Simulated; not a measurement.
# Current across vacuum gaps: Os(0001) / 4.75 Å vacuum / Os(0001) and others

Aim: how fast does the conductance fall with the vacuum gap, starting from Os(0001) / 4.75 Å vacuum / Os(0001)?

Main program and level: unnamed code; plane-wave DFT, PBEsol, PAW files; density and current solved under bias between two reservoirs (Landauer), atoms on ideal sites; PAW set soft_1.

Report form: the programs' logs are mostly left out.

### Step 1. The structure

The cell holds 24 atoms: 24 Os. Its edges and angles: a = 2.734 Å, b = 2.734 Å, c = 66.267 Å, α = 90.0°, β = 90.0°, γ = 120.0°. It derives from Os. Regions: left lead, 12 atoms (12 Os); right lead, 12 atoms (12 Os). Vacuum lies along c.

### Step 2. The sweep at 4.75 Å

The density is solved on a 8×8 mesh with one point along the slab's normal, since vacuum closes the cell; the transmission takes a finer 18×18 mesh, because tunnelling weighs small parts of the zone. The current is taken at 300 K, and the energy step of 0.036 eV resolves that Fermi function; the density is filled with the wider smearing of 0.1 eV, which the coarser mesh needs. The outer part of each lead acts as a reservoir.

File input.yaml:

```yaml
crystal:
  lattice:
    - [2.7341, 0.0, 0.0]
    - [-1.36705, 2.3678000565, 0.0]
    - [0.0, 0.0, 66.2667]
  atoms:
    - { symbol: Os, position: [0.3333333333, 0.6666666667, 0.1056337497] }
    - { symbol: Os, position: [0.6666666667, 0.3333333333, 0.1382270431] }
    - { symbol: Os, position: [0.3333333333, 0.6666666667, 0.1708203366] }
    - { symbol: Os, position: [0.6666666667, 0.3333333333, 0.2034136301] }
    - { symbol: Os, position: [0.3333333333, 0.6666666667, 0.2360069235] }
    - { symbol: Os, position: [0.6666666667, 0.3333333333, 0.268600217] }
    - { symbol: Os, position: [0.3333333333, 0.6666666667, 0.3011935105] }
    - { symbol: Os, position: [0.6666666667, 0.3333333333, 0.3337868039] }
    - { symbol: Os, position: [0.3333333333, 0.6666666667, 0.3663800974] }
    - { symbol: Os, position: [0.6666666667, 0.3333333333, 0.3989733909] }
    - { symbol: Os, position: [0.3333333333, 0.6666666667, 0.4315666843] }
    - { symbol: Os, position: [0.6666666667, 0.3333333333, 0.4641599778] }
    - { symbol: Os, position: [0.6666666667, 0.3333333333, 0.5358400222] }
    - { symbol: Os, position: [0.3333333333, 0.6666666667, 0.5684333157] }
    - { symbol: Os, position: [0.6666666667, 0.3333333333, 0.6010266091] }
    - { symbol: Os, position: [0.3333333333, 0.6666666667, 0.6336199026] }
    - { symbol: Os, position: [0.6666666667, 0.3333333333, 0.6662131961] }
    - { symbol: Os, position: [0.3333333333, 0.6666666667, 0.6988064895] }
    - { symbol: Os, position: [0.6666666667, 0.3333333333, 0.731399783] }
    - { symbol: Os, position: [0.3333333333, 0.6666666667, 0.7639930765] }
    - { symbol: Os, position: [0.6666666667, 0.3333333333, 0.7965863699] }
    - { symbol: Os, position: [0.3333333333, 0.6666666667, 0.8291796634] }
    - { symbol: Os, position: [0.6666666667, 0.3333333333, 0.8617729569] }
    - { symbol: Os, position: [0.3333333333, 0.6666666667, 0.8943662503] }
kpoints:
  mp_grid: { grid: [8, 8, 1] }
hamiltonian:
  xc: pbesol
  pseudopotentials: { kind: paw, paw: { folder: soft_1 }, xc_functional: pbe }
scf:
  occupations: { method: fermi_dirac, width: 0.1 }
  max_iter: 80
output:
  current_voltage:
    leads: [[5, 7], [17, 19]]
    bias: [0.6]
    kmesh: [18, 18]
    de: 0.036
    electrode_ends: [11, 12]
  write_potential: true
  write_density: true
  volumetric_format: npy
  elf: true
```

Started as:

```
$ dft run input.yaml --threads 4 --pin off --max-ram 15360MiB --backend cpu --events-out ev --progress --plain --runs-dir out
```

Run time: 5.8 min. Hardware: 4 threads of Arm Neoverse V1, shared host; peak memory 3 GiB.

This step gave:

```yaml
free_energy: -270050.8107 eV
energy_at_zero_smearing: -270050.5484 eV
fermi_energy: 19.01 eV
conductance_at_0_v: 1.48e14 S/m²
conductance_at_0_v_per_cell: 0.1238 G₀
current_at_0p6_v: 4.69e-6 A
voltage_drop_at_0p6_v: 0.5330 V
cell_area: 6.474 Å²
i_v_at_the_lowest_positive_bias_per_cell: 0.1010 G₀
```

Cell area 6.474 Å². Current through one cell, I against bias:

| bias (V) | current through one cell, I (μA) |
| --- | --- |
| 0.000 | 0 |
| 0.600 | 4.69 |

Curves for up to five of the biases; the window between the two Fermi levels is ±V/2. The transmission per spin, zone mean by energy, zero at the mean Fermi level; read off at these points:

| energy (eV) | 0 V | 0.6 V |
| --- | --- | --- |
| -0.576 | - | 0.0923 |
| -0.504 | - | 0.111 |
| -0.468 | - | 0.110 |
| -0.396 | - | 0.113 |
| -0.360 | - | 0.111 |
| -0.288 | 0.145 | 0.128 |
| -0.252 | 0.154 | 0.128 |
| -0.180 | 0.178 | 0.123 |
| -0.144 | 0.182 | 0.119 |
| -0.072 | 0.119 | 0.102 |
| -0.036 | 0.113 | 0.0983 |
| 0.000 | 0.132 | 0.0962 |
| 0.036 | 0.119 | 0.0929 |
| 0.072 | 0.127 | 0.0996 |
| 0.144 | 0.0961 | 0.0758 |
| 0.180 | 0.0894 | 0.0765 |
| 0.252 | 0.0839 | 0.0853 |
| 0.288 | 0.0993 | 0.0858 |
| 0.360 | - | 0.0934 |
| 0.396 | - | 0.0915 |
| 0.468 | - | 0.0741 |
| 0.504 | - | 0.0747 |
| 0.576 | - | 0.0627 |

The open channels of the leads at 0 V, zone mean by energy, zero at the Fermi level:

| energy (eV) | channels left | channels right |
| --- | --- | --- |
| -0.288 | 1.23 | 1.23 |
| -0.252 | 1.23 | 1.23 |
| -0.216 | 1.23 | 1.23 |
| -0.180 | 1.23 | 1.23 |
| -0.144 | 1.23 | 1.23 |
| -0.108 | 1.21 | 1.21 |
| -0.072 | 1.21 | 1.21 |
| -0.036 | 1.28 | 1.28 |
| 0.000 | 1.19 | 1.19 |
| 0.036 | 1.23 | 1.23 |
| 0.072 | 1.23 | 1.23 |
| 0.108 | 1.26 | 1.26 |
| 0.144 | 1.21 | 1.21 |
| 0.180 | 1.21 | 1.21 |
| 0.216 | 1.21 | 1.21 |
| 0.252 | 1.21 | 1.21 |
| 0.288 | 1.21 | 1.21 |

Table of Hartree potential energy less that at 0 V, planar mean, 0.6 V by z:

z (Å), Hartree potential energy less that at 0 V, planar mean, 0.6 V (eV) and a bar from the least value:
```
      0.0      0.001 ###############
      2.5      0.145 ######################
      5.0      0.280 #############################
      7.5      0.301 ##############################
     10.0      0.301 ##############################
     12.5      0.296 ##############################
     15.0      0.290 #############################
     17.5      0.281 #############################
     20.0      0.273 #############################
     22.5      0.263 ############################
     25.0      0.255 ############################
     27.5      0.253 ############################
     30.0      0.256 ############################
     32.5      0.100 ####################
     35.0     -0.234 ###
     37.5     -0.232 ###
     40.0     -0.256 ##
     42.5     -0.271 ##
     45.0     -0.272 ##
     47.5     -0.277 #
     50.0     -0.286 #
     52.5     -0.294 
     55.0     -0.298 
     57.5     -0.301 
     60.0     -0.302 
     62.5     -0.215 ####
     65.0     -0.073 ###########
```

Valence density in the ca plane at fractional y = 0.333, with atoms of Os within 0.2 Å of it. It is the smooth field of the valence electrons, not physical close to the nuclei.

Ten even steps from '0' (0.0 e/Å³) to '9' (8.3 e/Å³), each cell a mean:
```
34200000000134200000000144200000000000000000
78510000000378510000001488510000000000000000
99720000001499620000001599610000000000000000
78510000000377510000001377410000000000000000
23100000000123100000000122100000000000000000
00000011100000000011100000000011000000000000
00000012100000000012100000000122100000000000
01000011000001000011000000000011000000000000
```
Columns run along c (16.0 Å, from fractional 0.73 to 0.97 of the cell), rows up along a (2.7 Å). Atoms in or near the plane, at fractional coordinates: Os at (0.73, 0.67), Os at (0.80, 0.67), Os at (0.86, 0.67).

ELF in the ca plane at fractional y = 0.333, with atoms of Os within 0.2 Å of it. It is the smooth field of the valence electrons, not physical close to the nuclei.

Values, 5 rows by 16 columns, each cell a mean:
```
0.54 0.35 0.30 0.33 0.51 0.41 0.32 0.32 0.42 0.48 0.32 0.33 0.32 0.11 0.01 0.00
0.54 0.37 0.33 0.32 0.52 0.45 0.34 0.33 0.47 0.51 0.32 0.40 0.38 0.13 0.01 0.00
0.53 0.35 0.30 0.33 0.50 0.40 0.32 0.33 0.42 0.48 0.32 0.33 0.32 0.11 0.01 0.00
0.33 0.31 0.37 0.31 0.33 0.32 0.33 0.33 0.33 0.32 0.32 0.38 0.24 0.09 0.01 0.00
0.33 0.31 0.37 0.30 0.33 0.32 0.33 0.32 0.33 0.32 0.32 0.37 0.23 0.09 0.01 0.00
```
Columns run along c (16.0 Å, from fractional 0.73 to 0.97 of the cell), rows up along a (2.7 Å). Atoms in or near the plane, at fractional coordinates: Os at (0.73, 0.67), Os at (0.80, 0.67), Os at (0.86, 0.67).

Electrostatic potential energy in the ca plane at fractional y = 0.333, with atoms of Os within 0.2 Å of it. With pseudopotentials it is smooth inside the atoms' cores, unlike the true potential.

Ten even steps from '0' (-58 eV) to '9' (24 eV), each cell a mean:
```
32478888898632479888898532589888899999999999
00158999997300268999997200268999999999999999
00158999997200158999996200168999999999999999
00268998997300268988997300268999999999999999
44588877888644689877888644689877899999999999
87899765789887898765789888898765799999999999
88999755689988998755689988998755789999999999
77889866789877889866789877898766799999999999
```
Columns run along c (16.0 Å, from fractional 0.73 to 0.97 of the cell; values clipped at the 3rd and 97th percentile), rows up along a (2.7 Å). Atoms in or near the plane, at fractional coordinates: Os at (0.73, 0.67), Os at (0.80, 0.67), Os at (0.86, 0.67).

I/V at 0.6 V is 0.1010 G0 per cell.

By hand: at 0.6 V the transmission averages 0.101 per spin between −V/2 and V/2, so I ≈ G0 T V = 7.748×10⁻⁵ S × 0.101 × 0.6 V = 4.7e-6 A, against 4.7e-6 A from the program's sum.

### Step 3. Gap of 6.5 Å, plane to plane

The gap changes to 6.5 Å.

The cell differs from the one that the last finished run ended in (c 66.267 → 68.017 Å).

File input.yaml:

```yaml
crystal:
  lattice:
    - [2.7341, 0.0, 0.0]
    - [-1.36705, 2.3678000565, 0.0]
    - [0.0, 0.0, 68.0167]
  atoms:
    - { symbol: Os, position: [0.3333333333, 0.6666666667, 0.1029159015] }
    - { symbol: Os, position: [0.6666666667, 0.3333333333, 0.134670603] }
    - { symbol: Os, position: [0.3333333333, 0.6666666667, 0.1664253044] }
    - { symbol: Os, position: [0.6666666667, 0.3333333333, 0.1981800058] }
    - { symbol: Os, position: [0.3333333333, 0.6666666667, 0.2299347072] }
    - { symbol: Os, position: [0.6666666667, 0.3333333333, 0.2616894086] }
    - { symbol: Os, position: [0.3333333333, 0.6666666667, 0.29344411] }
    - { symbol: Os, position: [0.6666666667, 0.3333333333, 0.3251988115] }
    - { symbol: Os, position: [0.3333333333, 0.6666666667, 0.3569535129] }
    - { symbol: Os, position: [0.6666666667, 0.3333333333, 0.3887082143] }
    - { symbol: Os, position: [0.3333333333, 0.6666666667, 0.4204629157] }
    - { symbol: Os, position: [0.6666666667, 0.3333333333, 0.4522176171] }
    - { symbol: Os, position: [0.6666666667, 0.3333333333, 0.5477823829] }
    - { symbol: Os, position: [0.3333333333, 0.6666666667, 0.5795370843] }
    - { symbol: Os, position: [0.6666666667, 0.3333333333, 0.6112917857] }
    - { symbol: Os, position: [0.3333333333, 0.6666666667, 0.6430464871] }
    - { symbol: Os, position: [0.6666666667, 0.3333333333, 0.6748011885] }
    - { symbol: Os, position: [0.3333333333, 0.6666666667, 0.70655589] }
    - { symbol: Os, position: [0.6666666667, 0.3333333333, 0.7383105914] }
    - { symbol: Os, position: [0.3333333333, 0.6666666667, 0.7700652928] }
    - { symbol: Os, position: [0.6666666667, 0.3333333333, 0.8018199942] }
    - { symbol: Os, position: [0.3333333333, 0.6666666667, 0.8335746956] }
    - { symbol: Os, position: [0.6666666667, 0.3333333333, 0.865329397] }
    - { symbol: Os, position: [0.3333333333, 0.6666666667, 0.8970840985] }
kpoints:
  mp_grid: { grid: [8, 8, 1] }
hamiltonian:
  xc: pbesol
  pseudopotentials: { kind: paw, paw: { folder: soft_1 }, xc_functional: pbe }
scf:
  occupations: { method: fermi_dirac, width: 0.1 }
  max_iter: 80
output:
  current_voltage:
    leads: [[5, 7], [17, 19]]
    bias: [0.6]
    kmesh: [18, 18]
    de: 0.036
    electrode_ends: [11, 12]
  write_potential: true
  write_density: true
  volumetric_format: npy
```

Wall time 6 min (4 threads); peak memory 2.8 GiB.

This step gave:

```
free energy                               : -270050.7375 eV
energy at zero smearing                   : -270050.4695 eV
Fermi energy                              : 18.38 eV
conductance at 0 V                        : 3.64e12 S/m²
conductance at 0 V per cell               : 0.003045 G₀
current at 0.6 V                          : 1.52e-7 A
voltage drop at 0.6 V                     : 0.5960 V
I/V at the lowest positive bias, per cell : 0.003265 G₀
```

Cell area 6.474 Å². Table of current through one cell, I by bias:

| bias (V) | current through one cell, I (nA) |
| --- | --- |
| 0.000 | 0 |
| 0.600 | 152 |

I/V at 0.6 V is 0.003265 G0 per cell, against 0.1010 at 4.75 Å.

### Step 4. Gap of 3.25 Å, plane to plane

The gap changes to 3.25 Å.

The cell differs from the one that the last finished run ended in (c 68.017 → 64.767 Å).

File input.yaml:

```yaml
crystal:
  lattice:
    - [2.7341, 0.0, 0.0]
    - [-1.36705, 2.3678000565, 0.0]
    - [0.0, 0.0, 64.7667]
  atoms:
    - { symbol: Os, position: [0.3333333333, 0.6666666667, 0.1080802326] }
    - { symbol: Os, position: [0.6666666667, 0.3333333333, 0.1414283884] }
    - { symbol: Os, position: [0.3333333333, 0.6666666667, 0.1747765441] }
    - { symbol: Os, position: [0.6666666667, 0.3333333333, 0.2081246999] }
    - { symbol: Os, position: [0.3333333333, 0.6666666667, 0.2414728556] }
    - { symbol: Os, position: [0.6666666667, 0.3333333333, 0.2748210114] }
    - { symbol: Os, position: [0.3333333333, 0.6666666667, 0.3081691672] }
    - { symbol: Os, position: [0.6666666667, 0.3333333333, 0.3415173229] }
    - { symbol: Os, position: [0.3333333333, 0.6666666667, 0.3748654787] }
    - { symbol: Os, position: [0.6666666667, 0.3333333333, 0.4082136345] }
    - { symbol: Os, position: [0.3333333333, 0.6666666667, 0.4415617902] }
    - { symbol: Os, position: [0.6666666667, 0.3333333333, 0.474909946] }
    - { symbol: Os, position: [0.6666666667, 0.3333333333, 0.525090054] }
    - { symbol: Os, position: [0.3333333333, 0.6666666667, 0.5584382098] }
    - { symbol: Os, position: [0.6666666667, 0.3333333333, 0.5917863655] }
    - { symbol: Os, position: [0.3333333333, 0.6666666667, 0.6251345213] }
    - { symbol: Os, position: [0.6666666667, 0.3333333333, 0.6584826771] }
    - { symbol: Os, position: [0.3333333333, 0.6666666667, 0.6918308328] }
    - { symbol: Os, position: [0.6666666667, 0.3333333333, 0.7251789886] }
    - { symbol: Os, position: [0.3333333333, 0.6666666667, 0.7585271444] }
    - { symbol: Os, position: [0.6666666667, 0.3333333333, 0.7918753001] }
    - { symbol: Os, position: [0.3333333333, 0.6666666667, 0.8252234559] }
    - { symbol: Os, position: [0.6666666667, 0.3333333333, 0.8585716116] }
    - { symbol: Os, position: [0.3333333333, 0.6666666667, 0.8919197674] }
kpoints:
  mp_grid: { grid: [8, 8, 1] }
hamiltonian:
  xc: pbesol
  pseudopotentials: { kind: paw, paw: { folder: soft_1 }, xc_functional: pbe }
scf:
  occupations: { method: fermi_dirac, width: 0.1 }
  max_iter: 80
output:
  current_voltage:
    leads: [[5, 7], [17, 19]]
    bias: [0.6]
    kmesh: [18, 18]
    de: 0.036
    electrode_ends: [11, 12]
  write_potential: true
  write_density: true
  volumetric_format: npy
```

The job ended after 5.3 min (4 threads; peak memory 2.6 GiB).

Numbers from this step:

```
free energy                               : -270051.6059 eV
energy at zero smearing                   : -270051.3510 eV
Fermi energy                              : 19.57 eV
conductance at 0 V                        : 3.90e14 S/m²
conductance at 0 V per cell               : 0.3259 G₀
current at 0.6 V                          : 1.21e-5 A
voltage drop at 0.6 V                     : 0.4426 V
I/V at the lowest positive bias, per cell : 0.2605 G₀
```

Cell area 6.474 Å². The current through one cell, I by bias:

| bias (V) | current through one cell, I (μA) |
| --- | --- |
| 0.000 | 0 |
| 0.600 | 12.1 |

I/V at 0.6 V is 0.2605 G0 per cell, against 0.003265 at 6.5 Å. The conductance at 0 V is 1.3 times that: the 0 V transmission averaged over ±0.3 eV is 0.30; the step from there to 0.26 is the change of the transmission under bias.

By hand for the two widest gaps: β = ln(0.101/0.00326) / (6.5 − 4.75) Å = 1.96 Å⁻¹, and ħ²β²/8m = 0.9525 eV Å² × β² = 3.66 eV.

### Step 5. Cost and result by level

Times are for 4 threads of Arm Neoverse V1, shared host. The runs compared:

| no. | gap (A, plane to plane) | I/V at the lowest positive bias, per cell (G₀) | current at 0.6 V (A) | time | memory (GiB) |
| --- | --- | --- | --- | --- | --- |
| 1 | 3.25 | 0.2605 | 1.21e-5 | 5.3 min | 2.6 |
| 2 | 4.75 | 0.1010 | 4.69e-6 | 5.8 min | 3.0 |
| 3 | 6.5 | 0.003265 | 1.52e-7 | 6 min | 2.8 |

The runs together. Table of transmission per spin at 0 V, zone mean by energy, zero at the Fermi level:

| energy (eV) | 3.25 | 4.75 | 6.5 |
| --- | --- | --- | --- |
| -0.288 | 0.230 | 0.145 | 0.0153 |
| -0.252 | 0.240 | 0.154 | 0.0146 |
| -0.216 | 0.255 | 0.173 | 0.0182 |
| -0.180 | 0.280 | 0.178 | 0.0361 |
| -0.144 | 0.309 | 0.182 | 0.0161 |
| -0.108 | 0.328 | 0.141 | 0.00611 |
| -0.072 | 0.319 | 0.119 | 0.00396 |
| -0.036 | 0.343 | 0.113 | 0.00308 |
| 0.000 | 0.327 | 0.132 | 0.00262 |
| 0.036 | 0.328 | 0.119 | 0.00271 |
| 0.072 | 0.292 | 0.127 | 0.00322 |
| 0.108 | 0.287 | 0.116 | 0.00211 |
| 0.144 | 0.294 | 0.0961 | 0.00189 |
| 0.180 | 0.307 | 0.0894 | 0.00179 |
| 0.216 | 0.309 | 0.0851 | 0.00170 |
| 0.252 | 0.326 | 0.0839 | 0.00163 |
| 0.288 | 0.356 | 0.0993 | 0.00160 |

### Step 6. Results

```yaml
i_v_at_0p6_v_gap_3p25_a: 0.2605 G0 per cell
i_v_at_0p6_v_gap_4p75_a: 0.1010 G0 per cell
i_v_at_0p6_v_gap_6p5_a: 0.003265 G0 per cell
decay_constant_beta_over_all_gaps: 1.36 Å⁻¹
decay_constant_beta_between_the_two_widest_gaps: 1.96 Å⁻¹
apparent_barrier_2beta_2_8m_from_the_widest_gaps: 3.66 eV
```

In words: Between the two widest gaps the current (at 0.6 V) falls by a factor of 7.1 per ångström (β = 2.0 Å⁻¹), an apparent barrier of 3.7 eV. The gaps are counted from plane to plane of nuclei. Over all gaps β is 1.4 Å⁻¹, lower, since the current saturates towards contact (0.26 G0 per cell at 3.25 Å). An apparent barrier under the work function is expected while the two surface potentials overlap. The conductance at 0 V is 1.3 times I/V at 3.25 Å. At 3.25 Å the 0 V transmission averaged over ±0.3 eV is 0.30; the step from there to 0.26 is the change of the transmission under bias. The decay is taken from the current. At 0.6 V the share of the bias that falls between the cuts in the two leads rises from 74 % at 3.25 Å to 99.3 % at 6.5 Å. On every other k-point the current at 6.5 Å differs by up to 23 % (at 0.6 V), so the mesh isn't converged. Spin-orbit coupling is left out, which matters for Os.

[Logs are printed without paths, hosts, clocks, repeated set-up lines and the standing remarks that a program may print on its own settings, such as how far it seeks lower states.]

[Hosts, paths, dates, database ids (printed as entryN), source tags and the programs' standing remarks are cut or masked in the printed files.]
